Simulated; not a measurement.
### Phonons of HfNiB in the AlB2 type

The structure is hexagonal, space group P-6m2 (No. 187). Conventional cell: a = 3.643 Å, b = 3.643 Å, c = 3.172 Å, α = 90.00°, β = 90.00°, γ = 120.00°. Nearest to Hf lie 6 Ni at 2.63 Å and 6 B at 2.63 Å. Nearest to B lie 3 Ni at 2.10 Å and 6 Hf at 2.63 Å. Nearest to Ni lie 3 B at 2.10 Å and 6 Hf at 2.63 Å. Farther neighbours are not listed.

```
Hf B Ni
1.0
     3.64251    0.00000    0.00000
    -1.82125    3.15451    0.00000
     0.00000    0.00000    3.17184
Hf B Ni
1 1 1
Direct
  0.00000 0.00000 0.00000
  0.33333 0.66667 0.50000
  0.66667 0.33333 0.50000
```

| Quantity | Value |
| --- | --- |
| method | DFT PBEsol, scalar-relativistic, plane waves, PAW; PAW set soft_1 |
| program | unnamed code |
| settings of one run | cutoff 420 eV, 9×9×8 k-mesh, Methfessel-Paxton occupations, smearing width 0.2 eV, 3×3×2 q-mesh, PAW set soft 1 |
| cost | 7 runs, 9 min in all on 4 threads of Arm Neoverse V2, shared host (the runs of this entry) |
| notes | The structure was built from a prototype and need not be the compound’s stable phase. This run has no spin polarisation, although Ni can carry a moment. The program’s warnings: vibrations at or below zero. No spin–orbit coupling, which matters for Hf. The structure is a hand-built model. The structure was built by hand as an ordered model, and its stability against other phases was not tested. |
| phonon run of the rows without a label of their own | PBEsol, q 3×3×2, k 9×9×8 |
| softest mode on the q mesh | -156 cm⁻¹ at q = (0, 0, 0.5) |
| highest frequency, solved or plainly interpolated | 555 cm⁻¹ |

The lattice is dynamically unstable at this level: a mode at q = (0, 0, 0.5) is imaginary, 156i cm⁻¹, so no harmonic coupling constant or resistivity is defined for this structure. These meshes are coarse, and single modes of a metal can move by tens of cm⁻¹ with the k mesh. Spin–orbit coupling, left out here, matters for Hf.

[Logs are printed without paths, hosts, clocks, repeated set-up lines and the standing remarks that a program may print on its own settings, such as how far it seeks lower states.]

[Hosts, paths, dates, database ids (printed as entryN), source tags and the programs' standing remarks are cut or masked in the printed files.]
